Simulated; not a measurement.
**Cu(111) / 3 layers Ni(111) / Cu(111): resistance against film thickness**

Wanted: interface resistance and thickness dependence for Cu(111) / 3 layers Ni(111) / Cu(111).

Main program and level: unnamed code; plane-wave DFT, PBE, PAW files, collinear spin; ballistic transport by layer matching (Landauer), zero bias; PAW set soft_1.

This is a report of a sequence of runs, with most program output left out.

## Step 1: The starting structure

The cell holds 12 atoms: 9 Cu and 3 Ni. Cell: a = 2.556 Å, b = 2.556 Å, c = 24.584 Å, α = 90.0°, β = 90.0°, γ = 120.0°. It derives from Cu and Ni. Regions: lead, 9 atoms (9 Cu); films, 3 atoms (3 Ni). The structure is stacked along c, and the current runs across the ab planes.

## Step 2: With 3 layers

The film is laid into the lead at the lead's in-plane lattice, and the cell closes on the lead's own image. The mesh across the current, 32×32, is finer than the density's, because channels open and close sharply across the zone. Energies from -1 to 1 eV in steps of 0.036 eV cover the slope of the Fermi function at 300 K, so the program can form a conductance.

input.yaml reads:

```yaml
crystal:
  lattice:
    - [2.5561627297, 0.0, 0.0]
    - [-1.2780813649, 2.2137018601, 0.0]
    - [0.0, 0.0, 24.5843284446]
  atoms:
    - { symbol: Cu, position: [0.0, 0.0, 0.0424477352] }
    - { symbol: Cu, position: [0.3333333333, 0.6666666667, 0.1273432057] }
    - { symbol: Cu, position: [0.6666666667, 0.3333333333, 0.2122386761] }
    - { symbol: Cu, position: [0.0, 0.0, 0.2971341466] }
    - { symbol: Ni, position: [0.3333333333, 0.6666666667, 0.3789053428], spin: 1.0 }
    - { symbol: Ni, position: [0.6666666667, 0.3333333333, 0.4575522648], spin: 1.0 }
    - { symbol: Ni, position: [0.0, 0.0, 0.5361991867], spin: 1.0 }
    - { symbol: Cu, position: [0.3333333333, 0.6666666667, 0.617970383] }
    - { symbol: Cu, position: [0.6666666667, 0.3333333333, 0.7028658534] }
    - { symbol: Cu, position: [0.0, 0.0, 0.7877613239] }
    - { symbol: Cu, position: [0.3333333333, 0.6666666667, 0.8726567943] }
    - { symbol: Cu, position: [0.6666666667, 0.3333333333, 0.9575522648] }
magnetization:
  spin_polarized: true
kpoints:
  mp_grid: { grid: [17, 17, 1] }
hamiltonian:
  xc: pbe
  pseudopotentials: { kind: paw, paw: { folder: soft_1 } }
scf:
  occupations: { method: fermi_dirac, width: 0.1 }
output:
  transmission: { leads: [[0, 1]], kmesh: [32, 32], e_range: [-1.0, 1.0], de: 0.036 }
  write_potential: true
  write_density: true
  volumetric_format: npy
  elf: true
```

Command:

```sh
$ dft run input.yaml --threads 4 --pin off --max-ram 8192MiB --backend cpu --events-out ev --progress --plain --runs-dir out
```

The job ended after 2.8 min (4 threads of Arm Neoverse V2, shared host; peak memory 1.3 GiB).

Numbers from this step:

```
free energy                                                                : -77145.8238 eV
energy at zero smearing                                                    : -77145.6951 eV
Fermi energy                                                               : 16.69 eV
magnetization                                                              : 1.536 μB
absolute magnetization                                                     : 1.813 μB
cell area                                                                  : 5.659 Å²
step of the lead's potential                                               : 5.5 meV
ballistic conductance of the lead                                          : 1.08e15 S/m²
estimated errors of the lead's conductance                                 : 0, 2.9, 0.1 % (band edges, k-mesh, distance from neutral)
lead conductance per cell                                                  : 0.7897 G₀
conductance of the junction                                                : 7.92e14 S/m²
junction conductance per cell                                              : 0.5784 G₀
estimated errors of the junction's conductance                             : 0.1, 0, 1.9, 1.6, 0.8 % (energy step, band edges, k-mesh, leads' steps, distance from neutral)
area resistance that the stack adds (contact term taken off, spin by spin) : 0.3136 fΩ m²
```

Per spin. The transmission, zone mean by energy, zero at the Fermi level:

```tsv
energy (eV)	T up	T down
-1.000	0.458	0.267
-0.928	0.455	0.306
-0.856	0.550	0.325
-0.784	0.578	0.408
-0.712	0.594	0.430
-0.676	0.572	0.459
-0.604	0.564	0.450
-0.532	0.551	0.452
-0.460	0.537	0.475
-0.388	0.571	0.564
-0.316	0.583	0.609
-0.244	0.588	0.608
-0.172	0.604	0.602
-0.100	0.619	0.575
-0.028	0.624	0.544
0.008	0.626	0.516
0.080	0.643	0.511
0.152	0.659	0.588
0.224	0.660	0.540
0.296	0.663	0.551
0.368	0.671	0.577
0.440	0.687	0.595
0.512	0.698	0.610
0.584	0.699	0.613
0.656	0.698	0.631
0.692	0.699	0.636
0.764	0.704	0.637
0.836	0.716	0.645
0.908	0.725	0.656
0.980	0.728	0.671
```

Per spin. The open channels, zone mean, lead up = lead down by energy, zero at the Fermi level:

energy (eV), open channels, zone mean, lead up = lead down and a bar from the least value:
```
   -1.000      0.647 
   -0.928      0.671 ####
   -0.856      0.677 ####
   -0.784      0.688 ######
   -0.712      0.724 ###########
   -0.676      0.724 ###########
   -0.604      0.735 #############
   -0.532      0.735 #############
   -0.460      0.741 ##############
   -0.388      0.753 ################
   -0.316      0.782 ####################
   -0.244      0.794 ######################
   -0.172      0.782 ####################
   -0.100      0.782 ####################
   -0.028      0.788 #####################
    0.008      0.788 #####################
    0.080      0.800 #######################
    0.152      0.835 ############################
    0.224      0.835 ############################
    0.296      0.823 ##########################
    0.368      0.823 ##########################
    0.440      0.817 ##########################
    0.512      0.829 ###########################
    0.584      0.829 ###########################
    0.656      0.817 ##########################
    0.692      0.829 ###########################
    0.764      0.847 ##############################
    0.836      0.847 ##############################
    0.908      0.847 ##############################
    0.980      0.841 #############################
```

Transmission over k1 and k2. At 0.0080 eV from the Fermi level, spin up.

Ten even steps from '0' (0.000) to '9' (1.000), each cell a mean:
```
99997531001247998971000000000005
59999997666799998993000000000000
16999999999999999997100000000000
02899999999999999999510000000000
00499999999999999999940000000000
00199999999999999999995000000000
00299999999999999999999821000000
02599999999999999999999996410000
36999999999992222899999999985311
99999999999980000059999999999988
99899999999990000002999999999989
99999999999999200000899999999999
53468999999999950000899999999997
10001268999999999888999999999962
00000002599999999999999999999921
00000000028999999999999999999910
00000000001799999999999999999930
00000000000179999999999999999971
00000000000028999999999999999994
30000000000004999999999999999999
93000000000001898998631112578989
99620000000013899994100000013589
```
Columns: k1 (b1) from -0.5 to 0.469; rows upwards: k2 (b2) from -0.5 to 0.469.

Open channels over k1 and k2. At 0.0080 eV from the Fermi level, spin up.

Values, 12 rows by 16 columns, each cell a mean:
```
1.00 1.00 1.00 1.00 1.00 1.00 1.00 1.00 1.00 1.00 0.31 0.00 0.00 0.00 0.19 0.69
1.00 1.00 1.00 1.00 1.00 1.00 1.00 1.00 1.00 1.00 0.75 0.06 0.00 0.00 0.00 0.06
1.00 1.00 1.00 1.00 1.00 1.00 1.00 1.00 1.00 1.00 1.00 0.88 0.19 0.00 0.00 0.00
1.00 1.00 1.00 1.00 1.00 1.00 1.00 1.00 1.00 1.00 1.00 1.00 1.00 0.44 0.00 0.00
1.00 1.00 1.00 1.00 1.00 1.00 0.75 0.50 0.69 1.00 1.00 1.00 1.00 1.00 0.88 0.69
1.00 1.00 1.00 1.00 1.00 1.00 0.50 0.00 0.00 0.44 1.00 1.00 1.00 1.00 1.00 1.00
1.00 1.00 1.00 1.00 1.00 1.00 1.00 0.44 0.00 0.00 1.00 1.00 1.00 1.00 1.00 1.00
0.75 0.31 0.69 1.00 1.00 1.00 1.00 1.00 0.88 0.88 1.00 1.00 1.00 1.00 1.00 1.00
0.50 0.00 0.00 0.44 1.00 1.00 1.00 1.00 1.00 1.00 1.00 1.00 1.00 1.00 1.00 1.00
0.50 0.00 0.00 0.00 0.19 0.88 1.00 1.00 1.00 1.00 1.00 1.00 1.00 1.00 1.00 1.00
0.75 0.00 0.00 0.00 0.00 0.06 0.94 1.00 1.00 1.00 1.00 1.00 1.00 1.00 1.00 1.00
1.00 0.75 0.38 0.38 0.38 0.38 0.88 1.00 1.00 1.00 1.00 1.00 1.00 1.00 1.00 1.00
```
Columns: k1 (b1) from -0.5 to 0.469; rows upwards: k2 (b2) from -0.5 to 0.469.

Transmission over k1 and k2. At 0.0080 eV from the Fermi level, spin down.

Ten even steps from '_' (0.000) to '@' (0.992), each cell a mean:
```
__==__==++****************++--::==____..________________________
__..**%%##@@==++++++++++++==%%%%**++..__________________________
..==##%%@@@@@@@@@@@@##%%@@@@@@@@@@%%##==::______________________
::++##++@@@@@@@@@@@@****%%@@@@@@@@@@@@==**==..__________________
--**##==@@@@@@@@@@@@@@++++%%@@@@@@@@@@%%****++--________________
--**##++@@@@@@@@@@@@@@##::--@@@@@@@@@@@@@@##****==..____________
::**##++%%**%%%%@@@@%%@@**..##@@%%@@@@%%##**##****++::__________
::++##++@@####++==**%%%%%%##==@@%%@@%%--==****@@##****--________
__==##--@@@@@@%%++::::**@@::..::..@@++__::++%%@@@@%%==##--______
__..##@@@@@@@@@@@@@@%%****__________::**%%@@@@@@@@@@@@@@##==____
======%%@@@@@@@@@@@@%%%%%%____________--%%%%%%@@@@@@@@@@@@%%..==
______####@@@@@@@@@@@@@@%%%%..__________%%%%%%@@@@@@@@@@@@%%%%__
____....++%%++@@@@@@@@##--::==**________##++--==##@@@@@@@@++##--
..______..==**++%%@@##++--::%%@@##@@==%%%%%%##----++##%%@@==##++
::________..==****####++**##@@@@%%@@**::%%%%%%@@%%####++@@++##++
--____________::++****%%@@@@@@@@@@@@@@::::%%@@@@@@@@@@@@@@++##**
--______________..==****##@@@@@@@@@@@@##==++@@@@@@@@@@@@@@++##**
::__________________--++**==@@@@@@@@@@@@##**##@@@@@@@@@@@@--##++
::____________________..--**%%@@@@@@@@@@@@##**@@@@@@@@@@@@@@##==
__________________________..--%%%%%%@@==************==@@%%%%%%::
__________________________..____--++++******************++**..::
==______....::::::::::....______**__....::----======----::____::
```
Columns: k1 (b1) from -0.5 to 0.469; rows upwards: k2 (b2) from -0.5 to 0.469.

Spin density in the ca plane at fractional y = 0.000, with atoms of Cu and Ni within 0.2 Å of it.

Values in units of 1e-1 e/Å³, 5 rows by 16 columns, each cell a mean:
```
 0.0  0.0  0.0  0.0  0.0  0.0  0.0  0.1  0.0  0.0 -0.1 -0.1  1.6  3.2  0.0  0.0
 0.0  0.0  0.0  0.0  0.0  0.0  0.0  0.0  0.0  0.1  0.0  0.1  0.1  0.2  0.0  0.0
 0.0  0.0  0.0  0.0  0.0  0.0  0.0  0.0  0.0  0.3  0.1  0.2 -0.1  0.0  0.0  0.0
 0.0  0.0  0.0  0.0  0.0  0.0  0.0  0.0  0.0  0.0  0.0  0.0  0.3  0.6  0.0  0.0
 0.0  0.0  0.0  0.0  0.0  0.0  0.0  0.1 -0.1 -0.1 -0.1 -0.1  3.0  5.9  0.0  0.0
```
Columns run along c (16.0 Å, from fractional 0.01 to 0.66 of the cell), rows up along a (2.6 Å). Atoms in or near the plane, at fractional coordinates: Cu at (0.04, 0.00), Cu at (0.30, 0.00), Ni at (0.54, 0.00).

ELF of down spins in the ca plane at fractional y = 0.000, with atoms of Cu and Ni within 0.2 Å of it. It is the smooth field of the valence electrons, not physical close to the nuclei.

Values, 5 rows by 16 columns, each cell a mean:
```
0.24 0.21 0.24 0.22 0.22 0.24 0.19 0.27 0.25 0.24 0.24 0.27 0.35 0.44 0.24 0.22
0.18 0.19 0.18 0.18 0.19 0.17 0.20 0.18 0.20 0.17 0.21 0.18 0.21 0.20 0.20 0.17
0.22 0.22 0.17 0.17 0.18 0.16 0.22 0.22 0.20 0.18 0.20 0.18 0.25 0.25 0.18 0.17
0.17 0.17 0.20 0.19 0.20 0.19 0.18 0.17 0.21 0.18 0.22 0.20 0.23 0.23 0.21 0.18
0.33 0.27 0.26 0.24 0.24 0.27 0.21 0.39 0.27 0.27 0.25 0.30 0.43 0.56 0.26 0.24
```
Columns run along c (16.0 Å, from fractional 0.01 to 0.66 of the cell), rows up along a (2.6 Å). Atoms in or near the plane, at fractional coordinates: Cu at (0.04, 0.00), Cu at (0.30, 0.00), Ni at (0.54, 0.00).

Electrostatic potential energy in the ca plane at fractional y = 0.000, with atoms of Cu and Ni within 0.2 Å of it. With pseudopotentials it is smooth inside the atoms' cores, unlike the true potential.

Ten even steps from '0' (-45 eV) to '9' (19 eV), each cell a mean:
```
61005999999999999720048999999999986886899999
84247999899999899852369998999989986666999899
98789997789987789987899977899877998778998779
99999986579986579999999866799766899999997568
99899987679986689998899876799767899889997679
86458998899998899974579988899888997667998889
72016999999999999730149999999999986776899999
50004999999999999610038999999999976996799999
```
Columns run along c (16.0 Å, from fractional 0.01 to 0.66 of the cell; values clipped at the 3rd and 97th percentile), rows up along a (2.6 Å). Atoms in or near the plane, at fractional coordinates: Cu at (0.04, 0.00), Cu at (0.30, 0.00), Ni at (0.54, 0.00).

The lead's potential steps by 5.5 meV from period to period, small in itself. The program estimates the junction's conductance to 1.9 % from the k-mesh, 0.8 % from the leads' distance from neutral and 1.6 % from their steps.

By hand: 1/G − 1/G_lead = 1/0.7920 − 1/1.081 = 0.338 fΩ m² with G in 10¹⁵ S/m²; the program, which takes the two spins apart, gives 0.314.

## Step 3: With 5 layers, film layers 5

The stack now holds 5 film layers; the k-mesh follows the cell, and the energies span -0.27 to 0.27 eV.

System of this step: Cu(111) / 5 layers Ni(111) / Cu(111). The cell holds 15 atoms: 10 Cu and 5 Ni. Its edges and angles: a = 2.556 Å, b = 2.556 Å, c = 30.538 Å, α = 90.0°, β = 90.0°, γ = 120.0°. It derives from Cu and Ni. Regions: lead, 10 atoms (10 Cu); films, 5 atoms (5 Ni). The structure is stacked along c, and the current runs across the ab planes.

input.yaml reads:

```yaml
crystal:
  lattice:
    - [2.5561627297, 0.0, 0.0]
    - [-1.2780813649, 2.2137018601, 0.0]
    - [0.0, 0.0, 30.5383900955]
  atoms:
    - { symbol: Cu, position: [0.0, 0.0, 0.0341717118] }
    - { symbol: Cu, position: [0.3333333333, 0.6666666667, 0.1025151353] }
    - { symbol: Cu, position: [0.6666666667, 0.3333333333, 0.1708585589] }
    - { symbol: Cu, position: [0.0, 0.0, 0.2392019825] }
    - { symbol: Ni, position: [0.3333333333, 0.6666666667, 0.3050302707], spin: 1.0 }
    - { symbol: Ni, position: [0.6666666667, 0.3333333333, 0.3683434236], spin: 1.0 }
    - { symbol: Ni, position: [0.0, 0.0, 0.4316565764], spin: 1.0 }
    - { symbol: Ni, position: [0.3333333333, 0.6666666667, 0.4949697293], spin: 1.0 }
    - { symbol: Ni, position: [0.6666666667, 0.3333333333, 0.5582828822], spin: 1.0 }
    - { symbol: Cu, position: [0.0, 0.0, 0.6241111704] }
    - { symbol: Cu, position: [0.3333333333, 0.6666666667, 0.692454594] }
    - { symbol: Cu, position: [0.6666666667, 0.3333333333, 0.7607980175] }
    - { symbol: Cu, position: [0.0, 0.0, 0.8291414411] }
    - { symbol: Cu, position: [0.3333333333, 0.6666666667, 0.8974848647] }
    - { symbol: Cu, position: [0.6666666667, 0.3333333333, 0.9658282882] }
magnetization:
  spin_polarized: true
kpoints:
  mp_grid: { grid: [17, 17, 1] }
hamiltonian:
  xc: pbe
  pseudopotentials: { kind: paw, paw: { folder: soft_1 } }
scf:
  occupations: { method: fermi_dirac, width: 0.1 }
output:
  transmission:
    leads: [[0, 1]]
    kmesh: [32, 32]
    e_range: [-0.27, 0.27]
    de: 0.036
  write_potential: true
  write_density: true
  volumetric_format: npy
```

Run time: 2.5 min. Hardware: 4 threads; peak memory 1.9 GiB; 9.6 min of CPU time.

Numbers from this step:

* free energy: -95450.4518 eV
* energy at zero smearing: -95450.2650 eV
* Fermi energy: 16.81 eV
* magnetization: 2.757 μB
* absolute magnetization: 3.219 μB
* step of the lead's potential: 3 meV
* lead conductance per cell: 0.7893 G₀
* conductance of the junction: 8.23e14 S/m²
* junction conductance per cell: 0.6008 G₀
* estimated errors of the junction's conductance: 0.4, 0, 2.3, 1.1, 0.1 % (energy step, band edges, k-mesh, leads' steps, distance from neutral)
* area resistance that the stack adds (contact term taken off, spin by spin): 0.2903 fΩ m²

Per spin. Transmission, zone mean against energy, zero at the Fermi level:

```tsv
energy (eV)	T up	T down
-0.270	0.551	0.529
-0.234	0.562	0.547
-0.198	0.568	0.553
-0.162	0.576	0.565
-0.126	0.578	0.590
-0.090	0.585	0.580
-0.054	0.591	0.620
-0.018	0.599	0.618
0.018	0.609	0.587
0.054	0.607	0.587
0.090	0.612	0.567
0.126	0.620	0.521
0.162	0.626	0.493
0.198	0.630	0.491
0.234	0.634	0.504
0.270	0.639	0.534
```

The conductance of the junction is 8.2e14 S/m², 3.9 % over the 7.9e14 S/m² of the last finished run, no more than the error estimates, leads' steps apart, of 1.9 and 2.3 % together.

## Step 4: With 6 layers, film layers 6

The stack now holds 6 film layers; the k-mesh follows the cell, and the energies span -0.27 to 0.27 eV.

System of this step: Cu(111) / 6 layers Ni(111) / Cu(111). The cell holds 15 atoms: 9 Cu and 6 Ni. Its edges and angles: a = 2.556 Å, b = 2.556 Å, c = 30.385 Å, α = 90.0°, β = 90.0°, γ = 120.0°. It derives from Cu and Ni. Regions: lead, 9 atoms (9 Cu); films, 6 atoms (6 Ni). The structure is stacked along c, and the current runs across the ab planes.

input.yaml, the sections that differ from step 3:

```yaml
crystal:
  lattice:
    - [2.5561627297, 0.0, 0.0]
    - [-1.2780813649, 2.2137018601, 0.0]
    - [0.0, 0.0, 30.3847737272]
  atoms:
    - { symbol: Cu, position: [0.0, 0.0, 0.0343444738] }
    - { symbol: Cu, position: [0.3333333333, 0.6666666667, 0.1030334213] }
    - { symbol: Cu, position: [0.6666666667, 0.3333333333, 0.1717223689] }
    - { symbol: Cu, position: [0.0, 0.0, 0.2404113165] }
    - { symbol: Ni, position: [0.3333333333, 0.6666666667, 0.3065724129], spin: 1.0 }
    - { symbol: Ni, position: [0.6666666667, 0.3333333333, 0.3702056582], spin: 1.0 }
    - { symbol: Ni, position: [0.0, 0.0, 0.4338389036], spin: 1.0 }
    - { symbol: Ni, position: [0.3333333333, 0.6666666667, 0.4974721489], spin: 1.0 }
    - { symbol: Ni, position: [0.6666666667, 0.3333333333, 0.5611053942], spin: 1.0 }
    - { symbol: Ni, position: [0.0, 0.0, 0.6247386395], spin: 1.0 }
    - { symbol: Cu, position: [0.3333333333, 0.6666666667, 0.690899736] }
    - { symbol: Cu, position: [0.6666666667, 0.3333333333, 0.7595886835] }
    - { symbol: Cu, position: [0.0, 0.0, 0.8282776311] }
    - { symbol: Cu, position: [0.3333333333, 0.6666666667, 0.8969665787] }
    - { symbol: Cu, position: [0.6666666667, 0.3333333333, 0.9656555262] }
# magnetization, kpoints, hamiltonian, scf, output: as in step 3
```

Run time: 2.4 min. Hardware: 4 threads; peak memory 1.9 GiB.

Numbers from this step:

```yaml
free_energy: -94664.9826 eV
energy_at_zero_smearing: -94664.7738 eV
fermi_energy: 16.90 eV
magnetization: 3.396 μB
absolute_magnetization: 3.944 μB
step_of_the_lead_s_potential: 4.9 meV
conductance_of_the_junction: 8.04e14 S/m²
junction_conductance_per_cell: 0.5875 G₀
estimated_errors_of_the_junction_s_conductance: 0, 0.1, 2, 2, 0.3 % (energy step, band edges, k-mesh, leads' steps, distance from neutral)
area_resistance_that_the_stack_adds_contact_term_taken_off_spin_by_spin: 0.3153 fΩ m²
```

Per spin. Transmission, zone mean against energy, zero at the Fermi level:

```tsv
energy (eV)	T up	T down
-0.270	0.556	0.548
-0.234	0.547	0.537
-0.198	0.571	0.557
-0.162	0.577	0.613
-0.126	0.581	0.582
-0.090	0.590	0.571
-0.054	0.596	0.609
-0.018	0.604	0.578
0.018	0.602	0.572
0.054	0.602	0.568
0.090	0.620	0.546
0.126	0.631	0.533
0.162	0.634	0.496
0.198	0.637	0.489
0.234	0.641	0.504
0.270	0.646	0.522
```

The conductance of the junction is 8.0e14 S/m², 2.2 % under the 8.2e14 S/m² of the last finished run, within the error estimates, leads' steps apart, of 2.3 and 2 %.

[end of part 1 of 2]

[Logs are printed without paths, hosts, clocks, repeated set-up lines and the standing remarks that a program may print on its own settings, such as how far it seeks lower states.]

[Hosts, paths, dates, database ids (printed as entryN), source tags and the programs' standing remarks are cut or masked in the printed files.]
